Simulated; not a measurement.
Entries from a set of simulations; values are calculated unless marked as measured.

**Simulated STM of Ir(110) with every second atom of each close-packed row removed**

The cell holds 9 atoms: 9 Ir. Cell: a = 3.840 Å, b = 5.431 Å, c = 22.431 Å, α = 90.0°, β = 90.0°, γ = 90.0°. Vacuum lies along c.

```yaml
method: plane-wave DFT, LDA, built-in PAW; Tersoff-Hamann images (and 2 further levels or steps)
program: unnamed code
settings_of_one_run: cutoff 420 eV, 16×12×1 k-mesh, Fermi-Dirac occupations, smearing width 0.05 eV, surface Ir(110) with every second atom of each close-packed row removed, biases (-0.05, -0.4, -1.2, 0.05, 0.4, 1.2) V, heights (3, 5) Å, PAW set soft 2
cost: 4 runs, 3.4 min in all on 4 threads of INTEL XEON PLATINUM 8581C at 2.10GHz (Emerald Rapids), shared host (the runs of this entry)
notes: The program’s warnings: xc potential rough in thin density. Windows of 0.1 eV or less hold few states of the mesh, so their images are sensitive to sampling. The in-plane cell was held at the value typed in, not relaxed. Spin-orbit coupling is left out, which matters for the bands of elements this heavy.
work_function: 5.17 eV
filled_states_sample_bias_minus_0p05_v_setpoint_the_mean_density_at_3_a: corrugation 0.30 Å, highest 1.4 Å off the nearest upper atom (Ir)
filled_states_sample_bias_minus_0p05_v_setpoint_the_mean_density_at_5_a: corrugation 0.18 Å, highest 1.4 Å off the nearest upper atom (Ir)
filled_states_sample_bias_minus_0p4_v_setpoint_the_mean_density_at_3_a: corrugation 0.68 Å, highest over Ir
filled_states_sample_bias_minus_0p4_v_setpoint_the_mean_density_at_5_a: corrugation 0.33 Å, highest 1.4 Å off the nearest upper atom (Ir)
filled_states_sample_bias_minus_1p2_v_setpoint_the_mean_density_at_3_a: corrugation 0.71 Å, highest over Ir
filled_states_sample_bias_minus_1p2_v_setpoint_the_mean_density_at_5_a: corrugation 0.34 Å, highest over Ir
empty_states_sample_bias_plus_0p05_v_setpoint_the_mean_density_at_3_a: corrugation 0.98 Å, highest over Ir
empty_states_sample_bias_plus_0p05_v_setpoint_the_mean_density_at_5_a: corrugation 0.56 Å, highest 1.4 Å off the nearest upper atom (Ir)
empty_states_sample_bias_plus_0p4_v_setpoint_the_mean_density_at_3_a: corrugation 0.90 Å, highest over Ir
empty_states_sample_bias_plus_0p4_v_setpoint_the_mean_density_at_5_a: corrugation 0.43 Å, highest over Ir
empty_states_sample_bias_plus_1p2_v_setpoint_the_mean_density_at_3_a: corrugation 1.3 Å, highest over Ir
empty_states_sample_bias_plus_1p2_v_setpoint_the_mean_density_at_5_a: corrugation 0.55 Å, highest over Ir
```

The bright spots lie over a site between the upper atoms or, by bias and height, over Ir in the filled states and over Ir or, by bias and height, over a site between the upper atoms in the empty states, with corrugations from 0.18 to 1.3 Å. Between 3 and 5 Å the density falls as exp(−2κz) with κ from 1.15 to 1.34 Å⁻¹, so the current drops by a factor of 9.9 to 15 per ångström.

[Logs are printed without paths, hosts, clocks, repeated set-up lines and the standing remarks that a program may print on its own settings, such as how far it seeks lower states.]

[Hosts, paths, dates, database ids (printed as entryN), source tags and the programs' standing remarks are cut or masked in the printed files.]
